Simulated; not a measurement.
# Electron–phonon scattering in CoPd in the L11 ordering

How good a conductor is CoPd in the L11 ordering when only phonons scatter, and how much computing does the answer need?

Main program and level: unnamed code; DFT PBEsol, scalar-relativistic, plane waves, PAW, in the first sound run; inputs show where later runs differ.

The structure was built from a prototype and need not be the compound's stable phase.

## Step 1: Set-up

Symmetry: R-3m, No. 166, trigonal system. Conventional cell: a = 2.633 Å, b = 2.633 Å, c = 12.900 Å, α = 90.00°, β = 90.00°, γ = 120.00°. Nearest to Co lie 6 Co at 2.63 Å and 6 Pd at 2.63 Å. Nearest to Pd lie 6 Pd at 2.63 Å and 6 Co at 2.63 Å. Farther neighbours are not listed.

## Step 2: Relaxation

Lattice constant and positions set the bands and the force constants, so the cell is relaxed first.

input.yaml

```yaml
crystal:
  lattice:
    - [3.72399, 1.862, 1.862]
    - [1.862, 3.72399, 1.862]
    - [1.862, 1.862, 3.72399]
  atoms:
    - { symbol: Co, position: [0.0, 0.0, 0.0], spin: 2.11 }
    - { symbol: Pd, position: [0.5, 0.5, 0.5], spin: 0.31 }
kpoints:
  mp_grid: { grid: [15, 15, 15] }
hamiltonian:
  xc: pbesol
scf:
  occupations: { method: gaussian, width: 0.1 }
output:
  forces: true
  stress: true
  eigenvalues: true
  populations: true
magnetization:
  spin_polarized: true
relax:
  adjacent_minimum: "off"
  f_tol: 0.005
  max_steps: 80
  cell: { stress_tol: 0.05 }
```

On the command line:

```
dft run input.yaml --threads 4 --pin off --max-ram 8192MiB --backend cpu --events-out ev --progress --plain --runs-dir out
```

Numbers of over 12 decimals in the logs are rounded to 6 here.

The program printed:

```text
basis.fft_grid_basis auto: the FFT boxes are laid along the combinations [[1, 0, -1], [0, 1, -1], [0, 0, 1]] of the cell's own vectors, 2.633, 2.633 and 4.561 Å long. The dense box has 18×18×32 points. Along the cell's own vectors, as sized, it would have 32×32×32, 3.16 times as many. Of the 12 symmetry operations that the crystal satisfies within crystal.symmetry.tolerance (time reversal apart; of a slab, those that [...]
Engine: dft, aarch64-unknown-linux-gnu
Pseudopotentials: kind: paw
Pseudopotential: Co, paw, valence charge 17, recommended cutoff 420 eV (normal), Co.paw
Pseudopotential: Pd, paw, valence charge 18, recommended cutoff 420 eV (normal), Pd.paw
Functional definition: PBEsol
  exchange = pbesol_x
  correlation = pbesol_c
Crystal: 2 atoms, lattice volume = 25.822 Å³
Basis set: ecut = 420 eV, 501 PW (Γ), FFT grids on a1−a3, a2−a3, a3, exchange–correlation on 36×36×64 points (8 copies of the dense FFT grid, shifted against one another)
Bands: 23, of which v1, the nominal top of the filled ones, is band 18 counted from 1 (17 counted from 0)
Symmetry: 12 space group operations
Space group: R-3m (ITA 166), of the structure as read, at distance tolerance 3.0e-5 Å
Magnetic group: BNS 166.97 (UNI 1327), of the structure as read, at distance tolerance 3.0e-5 Å
k-points: 344 of 3375
Non-local potential: Co, projectors of the file, l = 0: 3, l = 1: 2, l = 2: 3, l = 3: 1
Non-local potential: Pd, projectors of the file, l = 0: 2, l = 1: 2, l = 2: 2, l = 3: 1
PAW form: soft (Blöchl's): semilocal exchange-correlation on the pseudo side does not see the compensation charge
PAW frozen core: Co, regenerated for the run's functional, and the local potential with it (the file was generated under x = pbe(κ = 0.804, μ = 0.219515), c = pbe(β = 0.066725))
PAW frozen core: Pd, regenerated for the run's functional, and the local potential with it (the file was generated under x = pbe(κ = 0.804, μ = 0.219515), c = pbe(β = 0.066725))
PAW one-centre angular grid: Co, 590 points (default); XC on 64 Gauss nodes
PAW one-centre angular grid: Pd, 590 points (default); XC on 64 Gauss nodes
Initial density: superposition of atomic densities (chi_scale 0.1, normalization cell)
Starting moments: Σ|m| = 2.42 μB on 2 of 2 sites
Initial wavefunctions: pseudopotential atomic-orbital guess
Functional: x = pbesol(κ = 0.804, μ = 0.123457), c = pbesol(β = 0.046)
SCF iter   1: F=—  HF=-12001.188733 eV  |F-HF|=—  |Δ(HF+E_count)|=         —  Δρ=1.41e-1 (↑1.20e-1 ↓1.41e-1)  dr2=2.94e1  dr2_m=1.24e-1  M=1.946 μB ∫|m|=2.043 μB  β_m=0.30  ethr=3.10e-3  ⟨swp⟩=5.2  Hψ=60735  notcnv=0
Mixer restart at iter 1: flushing history
preconditioner: auto → none  [metal: Δε(μ)=0.002 eV  Ē_g=9.372 eV  σ=0.100 eV  W_gap=0.01  n_scr=8 (ndim 8)  ℏωp=31.9 eV  f_vac=0.000  D(μ)=2.66/eV (n_scr^D=28)  sad-step TF]
SCF iter   2: F=—  HF=-11999.963328 eV  |F-HF|=—  |Δ(HF+E_count)|=    1.23e0  Δρ=5.91e-2 (↑5.15e-2 ↓5.91e-2)  dr2=6.31e0  dr2_m=1.60e-2  M=2.019 μB ∫|m|=2.137 μB  β_m=0.40  ethr=3.10e-3  ⟨swp⟩=2.7  Hψ=34019  notcnv=0  defer=575
SCF iter   3: F=—  HF=-11999.425274 eV  |F-HF|=—  |Δ(HF+E_count)|=   5.38e-1  Δρ=2.76e-2 (↑2.73e-2 ↓2.76e-2)  dr2=3.40e-1  dr2_m=5.24e-2  M=2.156 μB ∫|m|=2.285 μB  β_m=0.40  ethr=3.10e-3  ⟨swp⟩=2.8  Hψ=31213  notcnv=0  defer=552
SCF iter   4: F=—  HF=-11999.421008 eV  |F-HF|=—  |Δ(HF+E_count)|=   4.27e-3  Δρ=2.87e-2 (↑1.00e-2 ↓2.87e-2)  dr2=2.26e-1  dr2_m=3.38e-2  M=2.183 μB ∫|m|=2.327 μB  β_m=0.40  ethr=9.73e-4  ⟨swp⟩=2.8  Hψ=31703  notcnv=0  defer=549
SCF iter   5: F=—  HF=-11999.398633 eV  |F-HF|=—  |Δ(HF+E_count)|=         —  Δρ=1.01e-2 (↑1.01e-2 ↓7.97e-3)  dr2=1.17e-2  dr2_m=1.59e-2  M=2.217 μB ∫|m|=2.380 μB  β_m=0.40  ethr=6.44e-4  ⟨swp⟩=2.2  Hψ=23062  notcnv=0  defer=551
Mixer restart at iter 5: flushing history
SCF iter   6: F=—  HF=-11999.410250 eV  |F-HF|=—  |Δ(HF+E_count)|=   1.16e-2  Δρ=1.11e-2 (↑4.09e-3 ↓1.11e-2)  dr2=1.96e-2  dr2_m=1.14e-2  M=2.223 μB ∫|m|=2.395 μB  β_m=0.40  ethr=3.34e-5  ⟨swp⟩=2.2  Hψ=32191  notcnv=0  defer=550
SCF iter   7: F=—  HF=-11999.406195 eV  |F-HF|=—  |Δ(HF+E_count)|=   4.05e-3  Δρ=5.98e-3 (↑5.98e-3 ↓5.59e-3)  dr2=3.00e-2  dr2_m=1.22e-3  M=2.198 μB ∫|m|=2.376 μB  β_m=0.20  ethr=3.34e-5  ⟨swp⟩=2.2  Hψ=27087  notcnv=0  defer=546
SCF iter   8: F=—  HF=-11999.408538 eV  |F-HF|=—  |Δ(HF+E_count)|=   2.34e-3  Δρ=2.06e-3 (↑2.06e-3 ↓1.64e-3)  dr2=4.69e-4  dr2_m=7.09e-4  M=2.205 μB ∫|m|=2.388 μB  β_m=0.42  ethr=3.34e-5  ⟨swp⟩=2.1  Hψ=24856  notcnv=0  defer=543
SCF iter   9: F=—  HF=-11999.409902 eV  |F-HF|=—  |Δ(HF+E_count)|=   1.36e-3  Δρ=3.73e-4 (↑3.28e-4 ↓3.73e-4)  dr2=6.91e-5  dr2_m=9.58e-6  M=2.200 μB ∫|m|=2.390 μB  β_m=0.42  ethr=1.34e-6  ⟨swp⟩=2.1  Hψ=26082  notcnv=0  defer=545
SCF iter  10: F=—  HF=-11999.409971 eV  |F-HF|=—  |Δ(HF+E_count)|=   6.90e-5  Δρ=1.91e-4 (↑1.24e-4 ↓1.91e-4)  dr2=7.84e-6  dr2_m=3.92e-6  M=2.200 μB ∫|m|=2.391 μB  β_m=0.58  ethr=1.98e-7  ⟨swp⟩=2.3  Hψ=22937  notcnv=0  defer=546
SCF iter  11: F=—  HF=-11999.409988 eV  |F-HF|=—  |Δ(HF+E_count)|=   1.68e-5  Δρ=8.77e-5 (↑5.89e-5 ↓8.77e-5)  dr2=2.81e-6  dr2_m=5.13e-7  M=2.199 μB ∫|m|=2.391 μB  β_m=0.60  ethr=2.24e-8  ⟨swp⟩=2.4  Hψ=22980  notcnv=0  defer=546
SCF iter  12: F=—  HF=-11999.409990 eV  |F-HF|=—  |Δ(HF+E_count)|=   2.88e-6  Δρ=2.27e-5 (↑8.76e-6 ↓2.27e-5)  dr2=1.21e-7  dr2_m=4.72e-8  M=2.199 μB ∫|m|=2.391 μB  β_m=0.77  ethr=8.04e-9  ⟨swp⟩=2.0  Hψ=21745  notcnv=0  defer=546
SCF iter  13: F=—  HF=-11999.409990 eV  |F-HF|=—  |Δ(HF+E_count)|=   5.86e-8  Δρ=3.49e-6 (↑1.13e-6 ↓3.49e-6)  dr2=3.50e-9  dr2_m=4.99e-10  M=2.199 μB ∫|m|=2.391 μB  β_m=0.74  ethr=3.44e-10  ⟨swp⟩=2.2  Hψ=22890  notcnv=0  defer=546
iter 14 did not close the SCF: its close was put off until two iterations running show no level that it waits for move by more than its bar (scf_convergence_deferred on its scf_iter line)
SCF iter  14: F=-11999.409990 eV  HF=-11999.409990 eV  |F-HF|=6.18e-10  |Δ(HF+E_count)|=  4.98e-10  Δρ=1.46e-6 (↑5.12e-7 ↓1.46e-6)  dr2=7.10e-10  dr2_m=8.83e-11  M=2.199 μB ∫|m|=2.391 μB  β_m=0.87  ethr=1.00e-11  ⟨swp⟩=4.9  Hψ=51082  notcnv=0
iter 15 did not close the SCF: its close was put off until two iterations running show no level that it waits for move by more than its bar (scf_convergence_deferred on its scf_iter line)
SCF iter  15: F=-11999.409990 eV  HF=-11999.409990 eV  |F-HF|=0.00e0  |Δ(HF+E_count)|=  3.64e-11  Δρ=7.73e-8 (↑7.73e-8 ↓5.05e-8)  dr2=5.57e-13  dr2_m=4.50e-13  M=2.199 μB ∫|m|=2.391 μB  β_m=0.87  ethr=2.03e-12  ⟨swp⟩=1.0  Hψ=34400  notcnv=0
[...]
SCF iter   4: F=—  HF=-11999.417908 eV  |F-HF|=—  |Δ(HF+E_count)|=   1.84e-6  Δρ=5.80e-5 (↑2.34e-5 ↓5.80e-5)  dr2=1.91e-7  dr2_m=2.98e-7  M=2.194 μB ∫|m|=2.382 μB  β_m=0.60  ethr=1.24e-8  ⟨swp⟩=2.4  Hψ=23085  notcnv=0
SCF iter   5: F=—  HF=-11999.417909 eV  |F-HF|=—  |Δ(HF+E_count)|=   5.06e-7  Δρ=1.24e-5 (↑7.55e-6 ↓1.24e-5)  dr2=3.45e-8  dr2_m=9.10e-9  M=2.194 μB ∫|m|=2.382 μB  β_m=0.64  ethr=5.46e-10  ⟨swp⟩=2.2  Hψ=27134  notcnv=0
SCF iter   6: F=—  HF=-11999.417909 eV  |F-HF|=—  |Δ(HF+E_count)|=   2.59e-8  Δρ=4.83e-6 (↑1.76e-6 ↓4.83e-6)  dr2=8.57e-9  dr2_m=1.45e-9  M=2.195 μB ∫|m|=2.382 μB  β_m=0.61  ethr=9.85e-11  ⟨swp⟩=2.0  Hψ=27120  notcnv=0
SCF iter   7: F=—  HF=-11999.417909 eV  |F-HF|=—  |Δ(HF+E_count)|=   6.00e-9  Δρ=2.46e-6 (↑1.05e-6 ↓2.46e-6)  dr2=8.78e-10  dr2_m=5.50e-10  M=2.195 μB ∫|m|=2.382 μB  β_m=0.75  ethr=2.45e-11  ⟨swp⟩=2.0  Hψ=22243  notcnv=0
SCF iter   8: F=-11999.417909 eV  HF=-11999.417909 eV  |F-HF|=6.98e-8  |Δ(HF+E_count)|=   8.19e-9  Δρ=1.38e-5 (↑2.16e-6 ↓1.38e-5)  dr2=7.67e-8  dr2_m=8.94e-9  M=2.195 μB ∫|m|=2.382 μB  ethr=2.51e-12  ⟨swp⟩=1.0  Hψ=45831  notcnv=0
SCF 3 converged in 8 iterations: F = -11999.417909 eV  dr2 = 7.67e-8
relax step   3: F+E_penalty+E_count = -11999.41790873 eV  Δ(F+E_penalty+E_count) = -4.050e-4 eV  max|allowed force component| = 3.366e-28 eV/Å  Δτ_max = 0.0000 Å  P = -0.053 GPa  Ω = 25.555 Å³  energy of the carried Pulay correction = +1.856e-4 eV  (8 SCF iters, dr2 threshold 2.00e-7 eV, accepted)
[...]
relax step   4: F+E_penalty+E_count = -11999.41791987 eV  Δ(F+E_penalty+E_count) = -1.113e-5 eV  max|allowed force component| = 6.311e-30 eV/Å  Δτ_max = 0.0000 Å  P = +0.004 GPa  Ω = 25.548 Å³  energy of the carried Pulay correction = +1.909e-4 eV  (7 SCF iters, dr2 threshold 2.70e-8 eV, accepted)
Initial wavefunctions: pseudopotential atomic-orbital guess (no wavefunctions were taken with the density)
iter 1 solved again at ethr=2.14e-8 eV; its pass at ethr=3.10e-3 eV (dr2=7.50e-6 eV) is discarded
SCF iter   1: F=—  HF=-11999.417737 eV  |F-HF|=—  |Δ(HF+E_count)|=         —  Δρ=2.30e-4 (↑2.30e-4 ↓1.71e-4)  dr2=1.08e-6  dr2_m=2.49e-7  M=2.194 μB ∫|m|=2.381 μB  β_m=0.65  ethr=2.14e-8  ⟨swp⟩=3.6  Hψ=109704  notcnv=0
SCF iter   2: F=—  HF=-11999.417751 eV  |F-HF|=—  |Δ(HF+E_count)|=   1.37e-5  Δρ=8.08e-5 (↑8.08e-5 ↓5.93e-5)  dr2=1.71e-7  dr2_m=3.65e-8  M=2.194 μB ∫|m|=2.381 μB  β_m=0.58  ethr=3.10e-9  ⟨swp⟩=2.0  Hψ=27743  notcnv=0
SCF iter   3: F=—  HF=-11999.417753 eV  |F-HF|=—  |Δ(HF+E_count)|=   2.08e-6  Δρ=2.59e-5 (↑2.59e-5 ↓1.95e-5)  dr2=1.20e-7  dr2_m=3.52e-9  M=2.194 μB ∫|m|=2.381 μB  β_m=0.49  ethr=4.89e-10  ⟨swp⟩=2.0  Hψ=28076  notcnv=0
SCF iter   4: F=—  HF=-11999.417753 eV  |F-HF|=—  |Δ(HF+E_count)|=   7.84e-8  Δρ=3.93e-6 (↑2.84e-6 ↓3.93e-6)  dr2=5.84e-9  dr2_m=3.08e-10  M=2.194 μB ∫|m|=2.381 μB  β_m=0.44  ethr=3.44e-10  ⟨swp⟩=2.0  Hψ=27886  notcnv=0
SCF iter   5: F=—  HF=-11999.417753 eV  |F-HF|=—  |Δ(HF+E_count)|=   2.74e-9  Δρ=2.00e-6 (↑1.14e-6 ↓2.00e-6)  dr2=5.98e-10  dr2_m=2.07e-10  M=2.194 μB ∫|m|=2.381 μB  β_m=0.64  ethr=1.67e-11  ⟨swp⟩=2.1  Hψ=19788  notcnv=0
SCF iter   6: F=—  HF=-11999.417753 eV  |F-HF|=—  |Δ(HF+E_count)|=   5.21e-7  Δρ=9.01e-7 (↑3.34e-7 ↓9.01e-7)  dr2=1.30e-10  dr2_m=7.15e-11  M=2.194 μB ∫|m|=2.381 μB  β_m=0.82  ethr=1.71e-12  ⟨swp⟩=2.0  Hψ=28003  notcnv=0
SCF iter   7: F=—  HF=-11999.417753 eV  |F-HF|=—  |Δ(HF+E_count)|=  9.13e-10  Δρ=2.95e-7 (↑2.30e-7 ↓2.95e-7)  dr2=4.14e-11  dr2_m=3.88e-12  M=2.194 μB ∫|m|=2.381 μB  β_m=0.78  ethr=1.00e-12  ⟨swp⟩=2.1  Hψ=25423  notcnv=0
SCF iter   8: F=—  HF=-11999.417753 eV  |F-HF|=—  |Δ(HF+E_count)|=  2.91e-11  Δρ=1.28e-7 (↑1.12e-7 ↓1.28e-7)  dr2=9.52e-12  dr2_m=1.02e-12  M=2.194 μB ∫|m|=2.381 μB  β_m=0.82  ethr=1.00e-12  ⟨swp⟩=1.0  Hψ=15830  notcnv=0
SCF iter   9: F=—  HF=-11999.417753 eV  |F-HF|=—  |Δ(HF+E_count)|=  2.36e-11  Δρ=3.61e-8 (↑2.27e-8 ↓3.61e-8)  dr2=7.71e-13  dr2_m=6.08e-14  M=2.194 μB ∫|m|=2.381 μB  β_m=0.91  ethr=1.00e-12  ⟨swp⟩=1.0  Hψ=15824  notcnv=0
SCF iter  10: F=-11999.417753 eV  HF=-11999.417753 eV  |F-HF|=1.27e-11  |Δ(HF+E_count)|=  5.46e-12  Δρ=1.54e-7 (↑2.96e-8 ↓1.54e-7)  dr2=1.07e-11  dr2_m=1.02e-12  M=2.194 μB ∫|m|=2.381 μB  ethr=1.00e-12  ⟨swp⟩=3.0  Hψ=53614  notcnv=0
SCF 5 converged in 10 iterations: F = -11999.417753 eV  dr2 = 1.07e-11
relax step   5: F+E_penalty+E_count = -11999.41775255 eV  Δ(F+E_penalty+E_count) = +1.673e-4 eV  max|allowed force component| = 1.683e-28 eV/Å  Δτ_max = 0.0000 Å  P = +0.003 GPa  Ω = 25.548 Å³  stress off target by 5.57e-3 GPa  SCF on the basis re-selected at this cell (its energy is not comparable with the rows above)  (10 SCF iters)
basis re-selected at this cell: Δ(F+E_penalty+E_count) = +1.673e-4 eV, ΔP = -0.002 GPa vs the last step (what re-selecting the basis moved, of the pressure what is left beyond the Pulay correction that the steps carried, after the strain that the cell walked since its last selection, with what the two solves' SCF thresholds leave and, on support functions, any second-order correction that the steps lacked; it is no m [...]
SCF converged after 10 iterations
Magnetization: 2.1943 μB (18.5971 up, 16.4029 down)
Absolute magnetization: 2.3815 μB (∫|ρ↑−ρ↓|, with the PAW one-centre terms)
Spin contamination: 0.0537 ħ² per cell (⟨S²⟩ above its minimum at these occupations)
Per-site moments (μB) at R_I (Å): [(1.936483, 1.075033), (0.342458, 1.075033)]
Free energy (F): -11999.417753 eV
Harris-Foulkes:  -11999.417753 eV  (|F-HF|=1.27e-11)
Internal energy: -11999.406787 eV  (E = F + TS)
E sigma→0 (E₀):  -11999.412270 eV
Entropy (-TS):   -0.010965 eV (-5.483 meV/atom)
Fermi energy:    19.633192 eV
--- Per-component energies (eV) ---
  E_band       = -379.135614
  E_kinetic    = 965.574017
  E_local      = -4609.069115  (includes V_loc(G=0)·N_el)
  E_nonlocal   = 676.685533
  E_hartree    = 1910.161774
  E_xc         = -325.187678
  E_vxc        = -415.355555  (∫ρ·V_xc dr)
  E_paw        = -5167.945378  (= ΣΔE_a)
  E_vpaw       = -817.294317  (= ΣTr[D̂ρ^β])
  E_aug_tail   = 0.000222  (compensation charges beyond the density's cutoff)
  E_ewald      = -5450.117106
  E_core_change = 0.490943  (= ΣΔE_core)
  E_smearing   = -0.010965  (= −TS)
  E_closure    = 0.000000  (closes the sum)
  Σ components = -11999.417753   (vs F -11999.417753, Δ=0.00e0)
--- Forces (eV/Å), atoms counted from 1 ---
  atom   1  Co    -0.00000000    -0.00000000     0.00000000
  atom   2  Pd    -0.00000000     0.00000000    -0.00000000
  max |Σ_I F_I| component: 3.37e-28 eV/Å
--- Stress (GPa, compression-positive) ---
        0.002730      -0.002841      -0.002841
       -0.002841       0.002730      -0.002841
       -0.002841      -0.002841       0.002730
  P = ⅓ Tr σ = 0.0027 GPa (0.027 kbar)
--- Band table (eV; the first three rows and the last of 688) ---
  k-point 0 ↑: bands = [... 14 lower, 16.6928, 17.8437, 17.8437, 18.8586, 18.8586, 19.7864, 26.2874, 36.6752, ... 1 higher]
  k-point 1 ↑: bands = [... 14 lower, 16.7296, 17.7933, 17.8617, 18.2130, 18.8227, 20.5756, 26.3314, 36.7565, ... 1 higher]
  k-point 2 ↑: bands = [... 14 lower, 16.8295, 17.4521, 17.6819, 17.9235, 18.7220, 21.7541, 26.4990, 35.9659, ... 1 higher]
  k-point 343 ↓: bands = [... 14 lower, 18.2131, 18.7646, 18.9165, 19.0200, 19.8925, 19.9615, 33.5400, 35.6390, ... 1 higher]
--- Relaxed structure (4 steps of the walk, 4 accepted, 1 SCFs on fresh bases) ---
  F+E_penalty+E_count = -11999.41775255 eV   max|allowed force component| = 1.683e-28 eV/Å   (the final SCF, on the basis selected at the relaxed cell)
  cell:  # Å, volume = 25.5483 Å³
    - [3.685463, 1.817250, 1.817250]
    - [1.817250, 3.685463, 1.817250]
    - [1.817250, 1.817250, 3.685463]
  atoms:
    - { symbol: Co, position: [0, 0, 0] }
    - { symbol: Pd, position: [0.500000, 0.500000, 0.500000] }
--- Löwdin populations: 2 sites ---
  site symbol       q [e]    m [muB]
     0     Co     16.9391     1.9213
     1     Pd     17.3096     0.3625
  spilling = 0.021464 (of n_electrons = 35.000000)
```

It took 45 s on 4 threads of Arm Neoverse V1, shared host; peak memory 0.62 GiB; 2.9 min of CPU time.

Relaxation path:

| step | energy less that of the first step (eV) | largest force component (eV/Å) | pressure (GPa) | volume (Å³) |
| --- | --- | --- | --- | --- |
| 1 | 0.0000 | 0.0000 | -2.14 | 25.82 |
| 2 | -0.0075 | 0.0000 | 0.08 | 25.54 |
| 3 | -0.0079 | 0.0000 | -0.05 | 25.56 |
| 4 | -0.0079 | 0.0000 | 0.00 | 25.55 |
| 5* | -0.0078 | 0.0000 | 0.00 | 25.55 |

Relaxation steps marked * repeat the geometry before them on a plane-wave basis chosen anew for their cell, so energy and pressure can jump there.

The run keeps the 12 symmetry operations that it works with, so distortions that break them were not tested.

| conventional cell, symmetrised | before | after | change |
| --- | --- | --- | --- |
| a (Å) | 2.633 | 2.642 | +0.3 % |
| b (Å) | 2.633 | 2.642 | +0.3 % |
| c (Å) | 12.900 | 12.679 | -1.7 % |
| volume (Å³/atom) | 12.91 | 12.77 | -1.1 % |

The relaxed structure:

```cif
data_structure
_symmetry_space_group_name_H-M 'P 1'
_symmetry_Int_Tables_number 1
_cell_length_a 4.4930
_cell_length_b 4.4930
_cell_length_c 4.4930
_cell_angle_alpha 34.197
_cell_angle_beta 34.197
_cell_angle_gamma 34.197
_cell_volume 25.55
loop_
_atom_site_label
_atom_site_type_symbol
_atom_site_fract_x
_atom_site_fract_y
_atom_site_fract_z
_atom_site_occupancy
Co1 Co 0.00000 0.00000 0.00000 1
Pd2 Pd 0.50000 0.50000 0.50000 1
```

This step gave:

| Quantity | Value |
| --- | --- |
| magnetization | 2.194 μB |
| absolute magnetization | 2.382 μB |
| site moments | 1.936, 0.3425 μB |
| pressure | 0.002730 GPa |
| volume per atom | 12.77 Å³ |
| metallic on mesh | yes |
| gap on the k-mesh | 0 eV |

The largest force is now zero by symmetry and the largest stress component 0.0028 GPa.

[end of part 1 of 5]

[Logs are printed without paths, hosts, clocks, repeated set-up lines and the standing remarks that a program may print on its own settings, such as how far it seeks lower states.]

[Hosts, paths, dates, database ids (printed as entryN), source tags and the programs' standing remarks are cut or masked in the printed files.]
